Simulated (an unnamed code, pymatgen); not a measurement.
# From a powder pattern to the unit cell

The list is the powder pattern of one crystalline phase, taken with neutrons of λ = 1.909 Å. It contains Bi and Rh.

Simulated with pymatgen: kinematic powder neutron diffraction, constant wavelength, bound coherent scattering lengths of natural elements, Lorentz factor 1/(sin² θ cos θ), nuclear scattering alone; isotropic B of 0.21 Å² (Bi) and 0.21 Å² (Rh). Listed are lines of intensity 0.1 or more between 0° and 80°.

2θ in degrees (relative intensity): 29.407 (1.3), 31.387 (5.7), 32.928 (3.0), 37.212 (91), 39.562 (0.8), 43.546 (6.1), 50.052 (0.2), 51.347 (100), 55.874 (94), 60.280 (10), 64.395 (2.0), 65.501 (1.6), 66.399 (0.9), 69.059 (32), 70.228 (25), 70.613 (1.8), 72.633 (3.7), 73.391 (2.7), 78.282 (0.7), 79.303 (53)

Find the lattice, the cell and the symmetry.

The lines index on hexagonal axes, where 1/d² = 4(h² + hk + k²)/(3a²) + l²/c². Least squares over the listed lines gives 4/(3a²) = 0.080307 and 1/c² = 0.007857 Å⁻².

```
2θ (°)  1/d² obs  hkl  1/d² calc
29.407   0.07071  003    0.07071
31.387   0.08031  100    0.08031
32.928   0.08816  101    0.08816
37.212   0.11173  102    0.11173
39.562   0.12571  004    0.12571
43.546   0.15102  103    0.15102
50.052   0.19642  005    0.19642
51.347   0.20602  104    0.20602
55.874   0.24092  110    0.24092
60.280   0.27673  105    0.27673
64.395   0.31163  113    0.31163
65.501   0.32123  200    0.32123
66.399   0.32908  201    0.32908
69.059   0.35266  202    0.35265
70.228   0.36316  106    0.36316
70.613   0.36663  114    0.36663
72.633   0.38499  007    0.38499
73.391   0.39194  203    0.39194
78.282   0.43735  115    0.43734
79.303   0.44694  204    0.44694
```

Cell: a = 4.0747 Å, c = 11.2817 Å; volume 162.2 Å³.

In the true structure no condition holds for general hkl: the lattice is primitive. The space group sets no further condition on zones or rows. Absences alone leave P3, P-3, P312, P321, P3m1, P31m, P-31m, P-3m1, P6, P-6, P6/m, P622, P6mm, P-6m2, P-62m and P6/mmm; intensities must choose among them.

The lines alone don't give the cell's content. In the model, 1 formula unit of Bi3Rh5 fills the cell, 20.3 Å³ a site, density 11.68 g/cm³.

The pattern was computed from this structure, Bi3Rh5, P-6m2 (no. 187):

| site | atom | x | y | z |
| --- | --- | --- | --- | --- |
| 2g | Bi | 0 | 0 | 0.2706 |
| 1e | Bi | 2/3 | 1/3 | 0 |
| 1f | Rh | 2/3 | 1/3 | 1/2 |
| 2h | Rh | 1/3 | 2/3 | 0.3885 |
| 2h | Rh | 1/3 | 2/3 | 0.8722 |

A made-up structure: cell and coordinates come from a PBE relaxation of a made-up starting structure.

Measured cost of the runs behind these results (Bi3Rh5), all on 4 threads of AMD EPYC 7B13 (Zen 3), shared host:

| program | run | level | atoms | k-mesh | cutoff | wall time |
| --- | --- | --- | --- | --- | --- | --- |
| pymatgen | neutron powder pattern | – | – | – | – | 1.4 s |
| unnamed code | cell relaxation | PBE | 8 | 7×7×3 | 420 eV | 22 s |

[Logs are printed without paths, hosts, clocks, repeated set-up lines and the standing remarks that a program may print on its own settings, such as how far it seeks lower states.]

[A formula made up here can match a known compound.]
